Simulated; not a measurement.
# Quasiparticle gap of PbO (honeycomb monolayer), part 2 of 2

How far does one-shot GW move the PBE gap of PbO (honeycomb monolayer)?

PBE, then G0W0 on it, plane waves, PAW. Known limits of the many-body steps: not at the basis limit; coarse mesh for a sheet; no spin-orbit coupling.

So far. Step 3 (The PBE band structure): The gap is indirect, with the least direct gap 0.47 eV higher.

**4. G0W0 on the 6×6×1 mesh**

Now the one-shot GW correction: screening in the RPA, then the self-energy of the levels asked for.

This step: G0W0 on PBE, plane waves, PAW.

File input.yaml:

```yaml
crystal:
  lattice:
    - [3.616875005, 0.0, 0.0]
    - [-1.8084375025, 3.1323056367, 0.0]
    - [0.0, 0.0, 25.0]
  atoms:
    - { symbol: Pb, position: [0.3333333333, 0.6666666667, 0.4816239087] }
    - { symbol: O, position: [0.6666666667, 0.3333333333, 0.5183760913] }
  periodic: [true, true, false]
kpoints:
  mp_grid: { grid: [6, 6, 1] }
hamiltonian:
  xc: pbe
scf:
  occupations: { method: fixed }
  convergence: { dr2_threshold: 1.0e-10 }
gw:
  n_empty_bands: 376
  ecut_chi: 70.0
  qp_bands: [v2, c2]
  qp_kpoints: band_edges
  screening: { model: contour_deformation }
```

Launch:

```console
> dft run input.yaml --threads 4 --pin off --max-ram 13824MiB --backend cpu --events-out ev --progress --plain --runs-dir out
```

Numbers of over 12 decimals in the logs are rounded to 6 here.

What it wrote:

```text
[...]
Crystal: 2 atoms, lattice volume = 283.229 Å³
Basis set: ecut = 420 eV, 5507 PW (Γ)
Bands: 14, of which v1, the nominal top of the filled ones, is band 10 counted from 1 (9 counted from 0)
Symmetry: 6 space group operations
[...]
k-points: 7 of 36 (time reversal used)
[...]
SCF iter   1: F=—  HF=-12472.898800 eV  |F-HF|=—  |Δ(HF+E_count)|=         —  Δρ=2.11e-3  dr2=1.91e-2  ethr=1.77e-3  ⟨swp⟩=6.3  Hψ=615  notcnv=0  defer=14
[...]
SCF iter   9: F=-12472.898046 eV  HF=-12472.898046 eV  |F-HF|=2.18e-11  |Δ(HF+E_count)|=   1.86e-9  Δρ=1.10e-7  dr2=5.37e-11  ethr=1.00e-12  ⟨swp⟩=13.7  Hψ=631  notcnv=0
SCF 1 converged in 9 iterations: F = -12472.898046 eV  dr2 = 5.37e-11
[...]
G₀W₀ screening: q 1/7
[... further progress lines ...]
SCF converged after 9 iterations
Free energy (F): -12472.898046 eV
[...]
Internal energy: -12472.898046 eV  (E = F + TS)
E sigma→0 (E₀):  -12472.898046 eV
Fermi energy:    -5.786948 eV
[...]
--- Band table (eV; the first three rows and the last of 7) ---
  k-point 0: bands = [... 6 lower, -12.3095, -7.0753, -7.0753, -6.2551, -4.0205, -1.3555 (-1.4095°), -0.4050, 0.8612]
  k-point 1: bands = [... 6 lower, -12.2998, -7.7423, -7.2820, -5.9273, -3.3117, -0.9447 (-0.9927°), -0.1451, 0.1825]
  k-point 2: bands = [... 6 lower, -12.4906, -8.1307, -7.6863, -5.8229, -2.7365, -1.3823 (-1.3823°), 0.3400, 1.2356]
  k-point 6: bands = [... 6 lower, -12.6250, -9.1170, -7.3227, -5.9052, -2.0633, -1.1761, -0.2708, 2.8114]
  ° read free of the cell's end (the report's vacuum.weakly_bound_levels)
--- G₀W₀: contour deformation, 6 samples at zero and on the imaginary axis and 2 off it, 36 q-points, 376 empty bands' worth ---
  eigenvalues of the whole cell's RPA ε∞ on this k-mesh (on a slab, of 1 + 4πα/V) = 1.1146, 1.8559, 1.8559; static W/v taken at q = 0 is 0.700798
  gw.qp_kpoints: band_edges: 7 of 7 stored k-points solved, in 1 pass; an edge of the gap read off the rows below is read off those points alone
    ik  band        ε_KS         Σx   Σc(E_QP)       V_xc       Z   E_QP_lin       E_QP  E_QP is
     0     9     -7.0753   -25.0409     4.2022   -20.3661  0.6796    -7.5591    -7.5479  root
     0    10     -6.2551   -22.9463     4.1560   -18.1823  0.6805    -6.8800    -6.8631  root
     0    11     -4.0205    -6.1949    -2.3498    -9.1748  0.8027    -3.3816    -3.3905  root
     0    12     -1.3555    -0.9716    -0.8292    -1.9309  0.9043    -1.2253    -1.2253  root
     1     9     -7.2820   -24.6958     4.2188   -19.9789  0.6741    -7.7881    -7.7802  root
     1    10     -5.9273   -23.4098     3.9908   -18.8488  0.6886    -6.5100    -6.4974  root
     1    11     -3.3117    -6.9686    -2.4447   -10.1573  0.7914    -2.5513    -2.5676  root
     1    12     -0.9447    -1.2074    -0.9576    -2.3344  0.8973    -0.7748    -0.7754  root
     2     9     -7.6863   -24.0313     4.2679   -19.2344  0.6764    -8.2351    -8.2153  root
     2    10     -5.8229   -22.6650     3.4996   -18.5684  0.7008    -6.4326    -6.4198  root
     2    11     -2.7365    -7.9725    -2.7794   -11.5595  0.7851    -1.9100    -1.9288  root
     2    12     -1.3823    -7.8921    -2.7859   -11.5499  0.7712    -0.4673    -0.5104  root
     3     9     -7.8843   -23.7074     4.2968   -18.8733  0.6630    -8.4393    -8.4215  root
     3    10     -5.9695   -21.4141     2.9662   -17.7827  0.7126    -6.6508    -6.6347  root
     3    11     -3.3044    -9.4050    -2.2538   -12.4734  0.7781    -2.4748    -2.4899  root
     3    12     -0.6503    -8.3935    -3.1964   -12.5770  0.7361     0.3398     0.3369  root
     4     9     -7.7878   -23.4663     4.2614   -18.6320  0.6720    -8.3888    -8.3607  root
     4    10     -5.7869   -22.8992     3.6250   -18.6955  0.6981    -6.3775    -6.3657  root
     4    11     -2.2971    -7.8355    -2.6244   -11.3147  0.7774    -1.4121    -1.4423  root
     4    12     -1.3485    -8.6764    -3.1522   -12.7315  0.7595    -0.4205    -0.4455  root
     5     9     -7.6262   -22.8044     4.5622   -17.6332  0.6657    -8.2734    -8.2353  root
     5    10     -5.8700   -21.4659     2.8947   -17.9284  0.7149    -6.5269    -6.5128  root
     5    11     -2.5978    -9.7307    -2.4694   -13.0859  0.7675    -1.6870    -1.7120  root
     5    12     -0.7602    -8.3860    -3.1859   -12.5637  0.7316     0.2282     0.2317  root
     6     9     -7.3227   -23.8151     4.9797   -18.2453  0.6231    -7.9126    -7.9127  root
     6    10     -5.9052   -20.2901     2.2738   -17.3313  0.7301    -6.6054    -6.5903  root
     6    11     -2.0633    -9.8540    -2.6680   -13.4292  0.7513    -1.1267    -1.1562  root
     6    12     -1.1761    -8.3534    -2.8972   -12.1090  0.7357    -0.3145    -0.3177  root
```

The job ended after 2.6 min (4 threads of Arm Neoverse V1, shared host; peak memory 3.1 GiB).

This step gave:

```yaml
bands_summed: 386
plane_waves_in_the_screening_matrix: 413
q_points_in_the_mesh: 36
g0w0_gap_on_the_mesh: 2.975 eV
k_of_the_valence_top: 0.1667, 0.1667, 0
k_of_the_conduction_bottom: 0, 0, 0
starting_gap_on_the_mesh: 1.766 eV
z_at_the_valence_top: 0.6981
z_at_the_conduction_bottom: 0.8027
least_direct_g0w0_gap_on_the_computed_points: 3.473 eV
```

The gap on the mesh goes from 1.77 eV to 2.98 eV, a correction of +1.21 eV. Between the two edge states, bare exchange in place of the xc potential would open the gap by 7.18 eV, and correlation takes back 5.97 eV.

Limits: finite bands, cutoff and mesh; coarse mesh for a sheet; no spin-orbit coupling. v1 is the top filled band, c1 the lowest empty one. The levels before and after the correction (eV, zero at the valence-band top of each column):

```
           conduction bottom  valence top
Kohn-Sham               1.77         0.00
     G0W0               2.98         0.00
```

```csv
,level,occupation,energy (eV)
Kohn-Sham,Γ v2,2,-1.288
Kohn-Sham,Γ v1,2,-0.468
Kohn-Sham,Γ c1,0,1.766
Kohn-Sham,Γ c2,0,4.431
Kohn-Sham,(0.167 0.167 0) v2,2,-2.001
Kohn-Sham,(0.167 0.167 0) v1,2,0.000
Kohn-Sham,(0.167 0.167 0) c1,0,3.490
Kohn-Sham,(0.167 0.167 0) c2,0,4.439
G0W0,Γ v2,2,-1.182
G0W0,Γ v1,2,-0.497
G0W0,Γ c1,0,2.975
G0W0,Γ c2,0,5.140
G0W0,(0.167 0.167 0) v2,2,-1.995
G0W0,(0.167 0.167 0) v1,2,0.000
G0W0,(0.167 0.167 0) c1,0,4.923
G0W0,(0.167 0.167 0) c2,0,5.920
```

How the two edges are built up, in eV (the quasiparticle level is the starting level plus Σx plus Σc less Vxc):

```csv
run,edge,start,Σx,Σc,Vxc,Z,QP
G0W0,valence top,-5.79,-22.90,3.62,-18.70,0.70,-6.37
G0W0,conduction bottom,-4.02,-6.19,-2.35,-9.17,0.80,-3.39
```

**5. What spin-orbit coupling does to the gap**

Spin-orbit coupling can split or shift the edges; a non-collinear run measures by how much.

This step: DFT, PBE with spin-orbit coupling, plane waves, PAW.

input.yaml, the sections that differ from step 4:

```yaml
kpoints:
  mp_grid: { grid: [9, 9, 1] }
  band_path:
    path:
      - [0, 0, 0]
      - [0.5, 0, 0]
      - [0.3333333333333, 0.3333333333333, 0]
      - [0, 0, 0]
    npoints: 10
scf:
  occupations: { method: fixed }
  n_extra_bands: 8
magnetization:
  noncollinear: true
  spin_orbit: true
output:
  eigenvalues: true
  forces: true
  stress: true
  write_density: true
  write_potential: true
  elf: true
  volumetric_format: npy
# crystal, hamiltonian: as in step 4
# gw: removed
```

What it wrote:

```text
[...]
non-collinear run that drives no moment, with spin-orbit: no starting moment large enough to seed its density (crystal.atoms[].spin), no starting occupations that ask for one, no magnetisation constraint and no magnetic field, so the semilocal B_xc is pinned to zero
Crystal: 2 atoms, lattice volume = 283.229 Å³
Basis set: ecut = 420 eV, 5507 PW (Γ), exchange–correlation on 50×50×360 points (8 copies of the dense FFT grid, shifted against one another)
Bands: 28, of which v1, the nominal top of the filled ones, is band 20 counted from 1 (19 counted from 0)
Symmetry: 6 space group operations + 6 with time reversal
[...]
k-points: 12 of 81 (time reversal used)
Projection manifold: j_resolved (fully-relativistic pseudo-atomic orbitals)
[...]
SCF iter   1: F=—  HF=-12514.036240 eV  |F-HF|=—  |Δ(HF+E_count)|=         —  Δρ=5.32e-2  dr2=1.21e1  dr2_m=0.00e0 (ungated)  ethr=3.10e-3  |M|=0.00e0 ∫|m|=0.00e0 μB  |m|>n=0.0e0 m-floor=0.0e0 τ_xc=0.0e0  β_m=0.30  ⟨swp⟩=7.5  Hψ=1899  notcnv=0  defer=50
[...]
SCF iter  10: F=-12511.396153 eV  HF=-12511.396153 eV  |F-HF|=2.40e-9  |Δ(HF+E_count)|=  2.73e-10  Δρ=5.72e-7  dr2=9.07e-10  dr2_m=0.00e0 (ungated)  ethr=5.00e-10  |M|=0.00e0 ∫|m|=0.00e0 μB  |m|>n=0.0e0 m-floor=0.0e0 τ_xc=0.0e0  ⟨swp⟩=37.6  Hψ=5643  notcnv=0
SCF 1 converged in 10 iterations: F = -12511.396153 eV  dr2 = 9.07e-10
[...]
SCF converged after 10 iterations
Magnetization: |M| = 0.0000 μB,  M = (+0.0000, +0.0000, +0.0000) μB
Absolute magnetization: 0.0000 μB (∫|m|)
  site 0: m = (+0.0000, +0.0000, +0.0000) μB, |m| = 0.0000 μB  (R = 0.94 Å)
  site 1: m = (+0.0000, +0.0000, +0.0000) μB, |m| = 0.0000 μB  (R = 0.94 Å)
Free energy (F): -12511.396153 eV
[...]
Internal energy: -12511.396153 eV  (E = F + TS)
E sigma→0 (E₀):  -12511.396153 eV
Fermi energy:    -5.839594 eV
[...]
--- Forces (eV/Å), atoms counted from 1 ---
  atom   1  Pb     0.00000000    -0.00000000    -0.04653486
  atom   2  O      0.00000000     0.00000000     0.04653887
  max |Σ_I F_I| component: 4.01e-6 eV/Å
--- 2D stress c σ (N/m, compression-positive) ---
       -0.079726      -0.000000      -0.000000
       -0.000000      -0.079726       0.000000
        0.000000       0.000000       0.000000
  P = ½ c Tr σ = -0.0797 N/m
--- Band table (eV; the first three rows and the last of 12) ---
  k-point 0: bands = [... 16 lower, -7.1140, -7.1140, -6.3131, -6.3131, -4.1051, -4.1051, -1.3457 (-1.3837°), -1.3457 (-1.3837°), ... 4 higher]
  k-point 1: bands = [... 16 lower, -7.2679, -7.2248, -6.1067, -6.0968, -3.8464, -3.6924, -1.2022 (-1.2302°), -1.1466 (-1.1866°), ... 4 higher]
  k-point 2: bands = [... 16 lower, -7.5162, -7.4585, -5.9142, -5.9006, -3.1330, -2.9548, -1.3121 (-1.3123°), -0.8394 (-0.8433°), ... 4 higher]
  k-point 11: bands = [... 16 lower, -7.5259, -7.3106, -5.9539, -5.9337, -2.3501, -1.8632, -1.7870, -0.8469, ... 4 higher]
  ° read free of the cell's end (the report's vacuum.weakly_bound_levels)
```

Wall time 24 s (4 threads); peak memory 1.1 GiB.

Numbers from this step:

```
filled bands                    : 20
gap                             : 1.723 eV
valence top at                  : k = (0.200, 0.200, 0.000)
conduction bottom at            : Γ
least direct gap                : 2.173 eV
cell height                     : 25 Å
thickness between outer atoms   : 0.9188 Å
ionisation potential (top face) : 7.096 eV
electron affinity (top face)    : 5.372 eV
```

The gap stands −0.04 eV against PBE.

With spin-orbit coupling the PBE gap goes from 1.764 eV to 1.723 eV, a change of −0.040 eV, read at the same corners and edge points and on the mesh. Added to the G0W0 gap, 2.972 eV (2.975 eV on the mesh, less 0.003 eV for edges off it), it gives 2.932 eV.

**6. Results**

```json
{
 "PBE gap": "1.76 eV, indirect",
 "G0W0 gap on the mesh": "2.98 eV, from k = (0.167, 0.167, 0.000) to k = Γ",
 "with the spin-orbit change": "2.93 eV",
 "GW settings": "6×6×1 mesh, 376 empty bands, screening to 70 eV",
 "known limits": "not at the basis limit; coarse mesh for a sheet"
}
```

In words: The correction moves the gap on the mesh from 1.77 eV to 2.98 eV (+1.21 eV): the valence edge shifts by −0.58 eV and the conduction edge by +0.63 eV on the run's own scale; in a sheet such absolute shifts are far from their band limit. Z is 0.70 and 0.80 at the edges. The GW step took 2.6 min, about 58 times the 2.6 s of the PBE step. Bands and cutoff are finite, so the gap is not at the basis limit. The miss can reach some tenths of an eV and take either sign; the mesh is an error of its own. The mesh in the plane is coarse for a sheet; gap and any exciton binding can still move on denser ones.

[Paths, hosts, dates, memory and timing lines, banners, echoed tables and standing remarks are left out of the program output.]

[Logs are printed without paths, hosts, clocks, repeated set-up lines and the standing remarks that a program may print on its own settings, such as how far it seeks lower states.]

[Runs of the session that timed out or met a known fault of the program may be left out.]

[Cells called generated may have been cut or substituted from an entry of the Crystallography Open Database or the Materials Project.]

[Hosts, paths, dates, database ids (printed as entryN), source tags and the programs' standing remarks are cut or masked in the printed files.]
